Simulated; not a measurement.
# 1 ML Ni on Rh(001), 2 substrate layers: which magnetic order is lowest

A self-consistent run ends on one state, which hangs on the start. Several orders of 1 ML Ni on Rh(001), 2 substrate layers are therefore started and their energies compared.

Method: PBEsol; plane-wave spin-polarised DFT, collinear, PAW, self-consistent single point; PAW set soft_1.

### Step 1. The starting structure

The cell holds 3 atoms: 2 Rh and 1 Ni. Cell: a = 2.684 Å, b = 2.684 Å, c = 17.649 Å, α = 90.0°, β = 90.0°, γ = 90.0°. pseudomorphic film on the measured substrate lattice, hard-sphere layer spacings, unrelaxed, 14 A of vacuum. Vacuum lies along c.

Structure file:

```cif
data_structure
_symmetry_space_group_name_H-M 'P 1'
_symmetry_Int_Tables_number 1
_cell_length_a 2.6840
_cell_length_b 2.6840
_cell_length_c 17.6485
_cell_angle_alpha 90.000
_cell_angle_beta 90.000
_cell_angle_gamma 90.000
_cell_volume 127.13
loop_
_atom_site_label
_atom_site_type_symbol
_atom_site_fract_x
_atom_site_fract_y
_atom_site_fract_z
_atom_site_occupancy
Rh1 Rh 0.00000 0.00000 0.39663 1
Rh2 Rh 0.50000 0.50000 0.50417 1
Ni3 Ni 0.00000 0.00000 0.60337 1
```

### Step 2. Run 1 (ferro +)

The first start has every moment pointing the same way.

The input, input.yaml:

```yaml
crystal:
  lattice:
    - [2.683965, 0.0, 0.0]
    - [0.0, 2.683965, 0.0]
    - [0.0, 0.0, 17.648507]
  atoms:
    - { symbol: Rh, position: [0.0, 0.0, 0.396634] }
    - { symbol: Rh, position: [0.5, 0.5, 0.50417] }
    - { symbol: Ni, position: [0.0, 0.0, 0.603366], spin: 1.0 }
magnetization:
  spin_polarized: true
kpoints:
  mp_grid: { grid: [12, 12, 1] }
hamiltonian:
  xc: pbesol
  pseudopotentials: { kind: paw, paw: { folder: soft_1 }, xc_functional: pbe }
scf:
  occupations: { method: fermi_dirac, width: 0.15 }
  lower_state_search: "off"
checkpoint:
  write: ground.run
  compress: false
  write_wavefunctions: false
  write_every: 100000
```

On the command line:

```
$ dft run input.yaml --threads 4 --pin off --max-ram 8192MiB --backend cpu --events-out ev --progress --plain --runs-dir out
```

Numbers of over 12 decimals in the logs are rounded to 6 here.

What it wrote:

```text
band count auto-derived: 33 (N_el = 52.0; filled up to band 26; 32 by the electrons, moments and atoms)
Engine: dft, x86_64-unknown-linux-gnu
Pseudopotentials: kind: paw
Pseudopotential: Rh, paw, valence charge 17, recommended cutoff 420 eV (normal), soft_1/Rh.paw
Pseudopotential: Ni, paw, valence charge 18, recommended cutoff 420 eV (normal), soft_1/Ni.paw
Functional definition: PBEsol
  exchange = pbesol_x
  correlation = pbesol_c
Crystal: 3 atoms, lattice volume = 127.134 Å³
Basis set: ecut = 420 eV, 2495 PW (Γ)
Bands: 33, of which v1, the nominal top of the filled ones, is band 26 counted from 1 (25 counted from 0)
Symmetry: 8 space group operations
Space group: P4mm (ITA 99), of the structure as read, at distance tolerance 5.0e-5 Å
Magnetic group: BNS 99.163 (UNI 823), of the structure as read, at distance tolerance 5.0e-5 Å
k-points: 28 of 144
Non-local potential: Rh, projectors of the file, l = 0: 3, l = 1: 2, l = 2: 2, l = 3: 1
Non-local potential: Ni, projectors of the file, l = 0: 3, l = 1: 2, l = 2: 3, l = 3: 1
PAW form: soft (Blöchl's): semilocal exchange-correlation on the pseudo side does not see the compensation charge
PAW frozen core: Rh, regenerated for the run's functional, and the local potential with it (the file was generated under x = pbe(κ = 0.804, μ = 0.219515), c = pbe(β = 0.066725))
PAW frozen core: Ni, regenerated for the run's functional, and the local potential with it (the file was generated under x = pbe(κ = 0.804, μ = 0.219515), c = pbe(β = 0.066725))
PAW one-centre angular grid: Rh, 590 points (default); XC on 64 Gauss nodes
PAW one-centre angular grid: Ni, 590 points (default); XC on 64 Gauss nodes
Initial density: superposition of atomic densities (neutral atoms: chi_scale 0, normalization atom)
Starting moments: Σ|m| = 1 μB on 1 of 3 sites
Initial wavefunctions: pseudopotential atomic-orbital guess
Functional: x = pbesol(κ = 0.804, μ = 0.123457), c = pbesol(β = 0.046)
SCF iter   1: F=—  HF=-18484.307226 eV  |F-HF|=—  |Δ(HF+E_count)|=         —  Δρ=1.11e-1 (↑5.06e-2 ↓1.11e-1)  dr2=7.12e1  dr2_m=1.63e0  M=0.073 μB ∫|m|=0.131 μB  β_m=0.30  ethr=3.10e-3  ⟨swp⟩=8.7  Hψ=9247  notcnv=0
preconditioner: auto → LDOS  [metal: Δε(μ)=0.012 eV  Ē_g=7.209 eV  σ=0.150 eV  W_gap=0.02  n_scr=16 (ndim 8)  ℏωp=17.4 eV  f_vac=0.594  D(μ)=3.56/eV (n_scr^D=12)]
spin=Collinear: LDOS preconditioning applied to the charge; magnetization (m = ρ↑ − ρ↓) channel mixes plain (no charge-response kernel on spin).
SCF iter   2: F=—  HF=-18480.578729 eV  |F-HF|=—  |Δ(HF+E_count)|=    3.73e0  Δρ=2.30e-2 (↑2.30e-2 ↓1.86e-2)  dr2=2.55e0  dr2_m=3.34e-2  M=0.607 μB ∫|m|=0.685 μB  β_m=0.30  ethr=3.10e-3  ⟨swp⟩=3.3  Hψ=4454  notcnv=0  defer=4
SCF iter   3: F=—  HF=-18480.159742 eV  |F-HF|=—  |Δ(HF+E_count)|=   4.19e-1  Δρ=9.48e-3 (↑6.35e-3 ↓9.48e-3)  dr2=3.59e-1  dr2_m=2.18e-2  M=0.620 μB ∫|m|=0.691 μB  β_m=0.30  ethr=3.10e-3  ⟨swp⟩=2.0  Hψ=3317  notcnv=0  defer=4
SCF iter   4: F=—  HF=-18480.149282 eV  |F-HF|=—  |Δ(HF+E_count)|=   1.05e-2  Δρ=1.20e-2 (↑8.11e-3 ↓1.20e-2)  dr2=8.69e-1  dr2_m=1.11e-2  M=0.745 μB ∫|m|=0.822 μB  β_m=1.00  ethr=6.91e-4  ⟨swp⟩=1.9  Hψ=2371  notcnv=0  defer=4
SCF iter   5: F=—  HF=-18480.166882 eV  |F-HF|=—  |Δ(HF+E_count)|=   1.76e-2  Δρ=1.82e-2 (↑4.83e-3 ↓1.82e-2)  dr2=1.31e0  dr2_m=6.26e-2  M=0.614 μB ∫|m|=0.702 μB  β_m=0.30  ethr=6.91e-4  ⟨swp⟩=2.0  Hψ=2333  notcnv=0  defer=5
SCF iter   6: F=—  HF=-18480.147425 eV  |F-HF|=—  |Δ(HF+E_count)|=   1.95e-2  Δρ=4.57e-3 (↑9.81e-4 ↓4.57e-3)  dr2=4.60e-2  dr2_m=5.99e-3  M=0.684 μB ∫|m|=0.771 μB  β_m=1.00  ethr=6.91e-4  ⟨swp⟩=1.9  Hψ=2355  notcnv=0  defer=5
SCF iter   7: F=—  HF=-18480.149048 eV  |F-HF|=—  |Δ(HF+E_count)|=   1.62e-3  Δρ=3.29e-3 (↑1.08e-3 ↓3.29e-3)  dr2=4.22e-2  dr2_m=2.24e-3  M=0.727 μB ∫|m|=0.815 μB  β_m=1.00  ethr=8.84e-5  ⟨swp⟩=1.8  Hψ=2269  notcnv=0  defer=5
SCF iter   8: F=—  HF=-18480.148415 eV  |F-HF|=—  |Δ(HF+E_count)|=   6.33e-4  Δρ=8.84e-4 (↑4.49e-4 ↓8.84e-4)  dr2=7.94e-4  dr2_m=4.65e-4  M=0.727 μB ∫|m|=0.814 μB  β_m=0.30  ethr=8.11e-5  ⟨swp⟩=1.6  Hψ=1951  notcnv=0  defer=5
SCF iter   9: F=—  HF=-18480.148810 eV  |F-HF|=—  |Δ(HF+E_count)|=   3.95e-4  Δρ=1.26e-3 (↑2.51e-4 ↓1.26e-3)  dr2=3.70e-3  dr2_m=4.87e-4  M=0.728 μB ∫|m|=0.814 μB  β_m=0.30  ethr=1.53e-6  ⟨swp⟩=2.1  Hψ=2583  notcnv=0  defer=5
Mixer restart at iter 9: flushing history
spin-set hold released at iteration 9 (site moments contracting): the magnetisation degrees of freedom join the quasi-Newton model from the next iteration; the mixer history was flushed
[...]
SCF iter  13: F=—  HF=-18480.149288 eV  |F-HF|=—  |Δ(HF+E_count)|=   1.03e-4  Δρ=1.71e-4 (↑1.71e-4 ↓1.51e-4)  dr2=1.95e-5  dr2_m=2.70e-5  M=0.774 μB ∫|m|=0.848 μB  β_m=0.90  ethr=4.25e-8  ⟨swp⟩=2.3  Hψ=3343  notcnv=0  defer=6
SCF iter  14: F=—  HF=-18480.149308 eV  |F-HF|=—  |Δ(HF+E_count)|=   1.98e-5  Δρ=2.50e-4 (↑6.95e-5 ↓2.50e-4)  dr2=7.54e-5  dr2_m=1.94e-5  M=0.786 μB ∫|m|=0.859 μB  β_m=0.47  ethr=3.75e-8  ⟨swp⟩=2.0  Hψ=3314  notcnv=0  defer=6
SCF iter  15: F=—  HF=-18480.149298 eV  |F-HF|=—  |Δ(HF+E_count)|=   9.23e-6  Δρ=1.16e-4 (↑4.93e-5 ↓1.16e-4)  dr2=2.71e-5  dr2_m=4.11e-6  M=0.794 μB ∫|m|=0.866 μB  β_m=0.82  ethr=3.75e-8  ⟨swp⟩=2.5  Hψ=3475  notcnv=0  defer=6
SCF iter  16: F=—  HF=-18480.149311 eV  |F-HF|=—  |Δ(HF+E_count)|=   1.25e-5  Δρ=6.69e-5 (↑6.29e-5 ↓6.69e-5)  dr2=1.21e-5  dr2_m=9.91e-7  M=0.804 μB ∫|m|=0.875 μB  β_m=0.74  ethr=3.75e-8  ⟨swp⟩=2.0  Hψ=2475  notcnv=0  defer=6
SCF iter  17: F=—  HF=-18480.149310 eV  |F-HF|=—  |Δ(HF+E_count)|=   5.69e-7  Δρ=2.70e-5 (↑2.70e-5 ↓1.27e-5)  dr2=1.22e-6  dr2_m=3.05e-7  M=0.805 μB ∫|m|=0.876 μB  β_m=0.69  ethr=2.33e-8  ⟨swp⟩=2.1  Hψ=2581  notcnv=0  defer=6
SCF iter  18: F=—  HF=-18480.149310 eV  |F-HF|=—  |Δ(HF+E_count)|=   2.07e-7  Δρ=1.77e-5 (↑8.82e-6 ↓1.77e-5)  dr2=1.24e-6  dr2_m=8.98e-8  M=0.806 μB ∫|m|=0.877 μB  β_m=0.82  ethr=2.35e-9  ⟨swp⟩=2.5  Hψ=2956  notcnv=0  defer=6
SCF iter  19: F=—  HF=-18480.149311 eV  |F-HF|=—  |Δ(HF+E_count)|=   3.35e-7  Δρ=1.41e-5 (↑8.41e-6 ↓1.41e-5)  dr2=5.74e-7  dr2_m=2.84e-8  M=0.806 μB ∫|m|=0.877 μB  β_m=0.83  ethr=2.35e-9  ⟨swp⟩=1.0  Hψ=1845  notcnv=0  defer=6
iter 20 did not close the SCF: its close was put off for a magnetic moment that had not settled (scf_convergence_deferred on its scf_iter line)
SCF iter  20: F=-18480.149311 eV  HF=-18480.149311 eV  |F-HF|=6.01e-8  |Δ(HF+E_count)|=   2.99e-9  Δρ=3.63e-6 (↑3.63e-6 ↓2.92e-6)  dr2=8.26e-8  dr2_m=7.34e-9  M=0.806 μB ∫|m|=0.877 μB  β_m=0.75  ethr=1.92e-10  ⟨swp⟩=2.0  Hψ=5292  notcnv=0
SCF iter  21: F=-18480.149311 eV  HF=-18480.149311 eV  |F-HF|=7.07e-9  |Δ(HF+E_count)|=   8.82e-9  Δρ=1.40e-6 (↑1.08e-6 ↓1.40e-6)  dr2=9.50e-9  dr2_m=7.07e-10  M=0.805 μB ∫|m|=0.877 μB  ethr=1.59e-10  ⟨swp⟩=1.0  Hψ=4716  notcnv=0
SCF 1 converged in 21 iterations: F = -18480.149311 eV  dr2 = 9.50e-9
  greatest PAW one-centre occupation: 1.001 electrons in one spin orbital (limit 2), on the Ni atom at site 2 (counted from 0), in its partial waves of l = 1
SCF converged after 21 iterations
Magnetization: 0.8052 μB (26.4026 up, 25.5974 down)
Absolute magnetization: 0.8787 μB (∫|ρ↑−ρ↓|, with the PAW one-centre terms)
Spin contamination: 0.0487 ħ² per cell (⟨S²⟩ above its minimum at these occupations)
Per-site moments (μB) at R_I (Å): [(0.012514, 1.107136), (0.223525, 1.065069), (0.566268, 1.065069)]
Free energy (F): -18480.149311 eV
Harris-Foulkes:  -18480.149311 eV  (|F-HF|=7.07e-9)
Internal energy: -18479.708415 eV  (E = F + TS)
E sigma→0 (E₀):  -18479.928863 eV
Entropy (-TS):   -0.440896 eV (-146.965 meV/atom)
Fermi energy:    2.927940 eV
--- Per-component energies (eV) ---
  E_band       = -1364.898531
  E_kinetic    = 1407.302826
  E_local      = -54932.145816  (includes V_loc(G=0)·N_el)
  E_nonlocal   = 491.044144
  E_hartree    = 26747.306905
  E_xc         = -507.743394
  E_vxc        = -643.081655  (∫ρ·V_xc dr)
  E_paw        = -8706.244010  (= ΣΔE_a)
  E_vpaw       = -1182.634407  (= ΣTr[D̂ρ^β])
  E_aug_tail   = 0.000881  (compensation charges beyond the density's cutoff)
  E_ewald      = 17020.020359
  E_core_change = 0.749690  (= ΣΔE_core)
  E_smearing   = -0.440896  (= −TS)
  E_closure    = -0.000000  (closes the sum)
  Σ components = -18480.149311   (vs F -18480.149311, Δ=0.00e0)
```

Run time: 4.9 s. Hardware: 4 threads of AMD EPYC 9R14 (Zen 4), shared host; peak memory 0.52 GiB.

In the SCF lines HF is the Harris–Foulkes energy and dr2 the Hartree energy of the density residual, in eV; the loop may stop once dr2 is under the threshold and the program's other checks hold. Hψ counts applications of the Hamiltonian.

Site moment by atom:

```csv
atom,site moment (μB)
Rh1,0.013
Rh2,0.224
Ni3,0.566
```

The run ends ferromagnetic, with moments up to 0.566 μB.

### Step 3. Start 2: antiferro q=(1/2,1/2,0) +−

Wavevectors q are in fractions of the reciprocal vectors of the first cell as typed.

Opposed moments come next; the k mesh has the same density, so that energies compare.

The cell is doubled to 6 atoms to hold this order.

input.yaml, the sections that differ from step 2:

```yaml
crystal:
  lattice:
    - [5.36793, 0.0, 0.0]
    - [2.683965, 2.683965, 0.0]
    - [0.0, 0.0, 17.648507]
  atoms:
    - { symbol: Rh, position: [0.0, 0.0, 0.396634] }
    - { symbol: Rh, position: [0.5, 0.0, 0.396634] }
    - { symbol: Rh, position: [0.0, 0.5, 0.50417] }
    - { symbol: Rh, position: [0.5, 0.5, 0.50417] }
    - { symbol: Ni, position: [0.0, 0.0, 0.603366], spin: 1.0 }
    - { symbol: Ni, position: [0.5, 0.0, 0.603366], spin: -1.0 }
kpoints:
  mp_grid: { grid: [6, 12, 1] }
# magnetization, hamiltonian, scf, checkpoint: as in step 2
```

What it wrote:

```text
[...]
Crystal: 6 atoms, lattice volume = 254.268 Å³
Basis set: ecut = 420 eV, 4955 PW (Γ)
Bands: 66, of which v1, the nominal top of the filled ones, is band 52 counted from 1 (51 counted from 0)
[... 1 set-up line as in the run before ...]
[...]
k-points: 16 of 72
[...]
Starting moments: Σ|m| = 2 μB on 2 of 6 sites
Starting magnetic order: antiferromagnet; a translation exchanges its spin sublattices: spin-degenerate at every k-point
[...]
SCF iter   1: F=—  HF=-36968.629033 eV  |F-HF|=—  |Δ(HF+E_count)|=         —  Δρ=8.61e-2 (↑8.61e-2 ↓8.61e-2)  dr2=1.42e2  dr2_m=3.20e0  M=0.000 μB ∫|m|=0.227 μB  β_m=0.30  ethr=3.10e-3  ⟨swp⟩=9.1  Hψ=4985  notcnv=0  defer=10
[...]
SCF iter  26: F=-36960.288392 eV  HF=-36960.288392 eV  |F-HF|=2.26e-10  |Δ(HF+E_count)|=   1.10e-9  Δρ=2.66e-7 (↑2.66e-7 ↓2.14e-7)  dr2=6.09e-10  dr2_m=6.73e-11  M=0.000 μB ∫|m|=0.000 μB  ethr=1.09e-12  ⟨swp⟩=1.3  Hψ=3370  notcnv=0
WARN: the starting moments were not kept: the SCF closed with an absolute magnetisation of 9.2e-5 μB, where they sum to 2 μB in size (2 sites). That is at most 0.1 of that sum. Measured as dr2_m measures the in/out step, that magnetisation stands 1.9e-9 eV from none, at or under the dr2_threshold of 1.0e-7 eV: it is no larger than a step whose dr2_m would equal this threshold. The system may hold no moment; this SCF  [...]
SCF 1 converged in 26 iterations: F = -36960.288392 eV  dr2 = 6.09e-10
[...]
SCF converged after 26 iterations
Magnetization: 0.0000 μB (52.0000 up, 52.0000 down)
Absolute magnetization: 0.0001 μB (∫|ρ↑−ρ↓|, with the PAW one-centre terms)
[...]
Per-site moments (μB) at R_I (Å): [(3.832033517935186e-5, 1.107136), (-3.832033517935187e-5, 1.107136), (-3.0529501850725326e-16, 1.065069), (3.0529536627490463e-16, 1.065069), (5.960236237891851e-7, 1.065069), (-5.960236237891852e-7, 1.065069)]
Free energy (F): -36960.288392 eV
[...]
Internal energy: -36959.360327 eV  (E = F + TS)
E sigma→0 (E₀):  -36959.824359 eV
Entropy (-TS):   -0.928065 eV (-154.677 meV/atom)
Fermi energy:    2.911406 eV
[...]
```

Elapsed: 7.3 s, on 4 threads; peak memory 0.88 GiB; 27 s of CPU time.

The site moment vanishes on all atoms.

The run ends non-magnetic by the rule used here (no moment over 0.15 μB; the largest is 0.000), 1.70 meV an atom above the first run in free energy.

### Step 4. Run 3 (antiferro q=(0,1/2,0) +−)

A self-consistent run from these starting moments shows which magnetic state they lead to.

The cell is doubled to 6 atoms to hold this order.

This run holds the same structure in another cell (a 5.368 → 2.684 Å, b 3.796 → 5.368 Å, γ 45.0 → 90.0°).

input.yaml, the sections that differ from step 3:

```yaml
crystal:
  lattice:
    - [2.683965, 0.0, 0.0]
    - [0.0, 5.36793, 0.0]
    - [0.0, 0.0, 17.648507]
  atoms:
    - { symbol: Rh, position: [0.0, 0.0, 0.396634] }
    - { symbol: Rh, position: [0.0, 0.5, 0.396634] }
    - { symbol: Rh, position: [0.5, 0.25, 0.50417] }
    - { symbol: Rh, position: [0.5, 0.75, 0.50417] }
    - { symbol: Ni, position: [0.0, 0.0, 0.603366], spin: 1.0 }
    - { symbol: Ni, position: [0.0, 0.5, 0.603366], spin: -1.0 }
kpoints:
  mp_grid: { grid: [12, 6, 1] }
# magnetization, hamiltonian, scf, checkpoint: as in step 3
```

What it wrote:

```text
[...]
Crystal: 6 atoms, lattice volume = 254.268 Å³
Basis set: ecut = 420 eV, 4955 PW (Γ)
Bands: 66, of which v1, the nominal top of the filled ones, is band 52 counted from 1 (51 counted from 0)
Symmetry: 4 space group operations
[...]
k-points: 28 of 72
[...]
Starting moments: Σ|m| = 2 μB on 2 of 6 sites
[...]
Per-site moments (μB) at R_I (Å): [(-1.3641113827464507e-6, 1.107136), (1.3641113827464505e-6, 1.107136), (-1.9158297133337683e-15, 1.065069), (1.9158299124336168e-15, 1.065069), (2.4682202066098038e-5, 1.065069), (-2.4682202066098034e-5, 1.065069)]
Free energy (F): -36960.288370 eV
[...]
Internal energy: -36959.360305 eV  (E = F + TS)
E sigma→0 (E₀):  -36959.824338 eV
Entropy (-TS):   -0.928065 eV (-154.678 meV/atom)
Fermi energy:    2.911421 eV
[...]
[key lines of the parts left out:]
SCF converged after 48 iterations
Magnetization: 0.0000 μB (52.0000 up, 52.0000 down)
```

Elapsed: 22 s, on 4 threads; peak memory 0.98 GiB; 84 s of CPU time.

The site moment vanishes on all atoms.

The run ends non-magnetic by the rule used here (no moment over 0.15 μB; the largest is 0.000), 1.71 meV an atom above the first run in free energy.

### Step 5. Ranking

Lowest of the starts tried; no proof of the ground state; «order kept» is no where a typed moment turned over or fell under 0.15 μB. Ranking, by row:

```csv
typed order,final state,order kept,energy over the lowest (meV an atom),energy (meV a magnetic atom),largest moment (μB),net moment (μB a cell),atoms
ferro +,ferromagnetic,yes,0,0,0.566,0.805,3
"antiferro q=(1/2,1/2,0) +-",non-magnetic,no,1.705,5.115,0,0,6
"antiferro q=(0,1/2,0) +-",non-magnetic,no,1.709,5.126,0,0,6
```

### Step 6. Outcome

| Item | Value |
| --- | --- |
| lowest state found | ferromagnetic (typed ferro +) |
| largest site moment in that state | 0.566 μB |
| net moment a cell in that state | 0.81 μB |
| next state | non-magnetic, 5.11 meV a magnetic atom higher |

In words: Of the runs that finished, the ferromagnetic state from the start «ferro +» lies lowest, with moments up to 0.566 μB, 5.1 meV a magnetic atom below the next, a non-magnetic state. That difference is the free energy gained by forming the moments at this smearing; at zero width it is larger. 2 of 3 starts lost or turned typed moments, so their energies belong to the state reached, not the one typed. These are free energies at a smearing of 0.15 eV; extrapolated to zero width the step to the next state is 16.7 meV a magnetic atom.

What this leaves open: Only free energies at a smearing of 0.15 eV are compared; with states at the Fermi level the differences shift at zero width. Only 2 distinct end states were reached, which is no proof of the ground state: further patterns and wavevectors are not in the ranking. The program's own search for lower states was off in the run that this rests on.

[Logs and program files are shortened in this print: banners, set-up blocks, solver, clock and traceback lines can be left out without a mark of their own.]

[Logs are printed without paths, hosts, clocks, repeated set-up lines and the standing remarks that a program may print on its own settings, such as how far it seeks lower states.]

[Hosts, paths, dates, database ids (printed as entryN), source tags and the programs' standing remarks are cut or masked in the printed files.]

[Where a cell is said to come from a database of computed structures, the database is the Materials Project.]
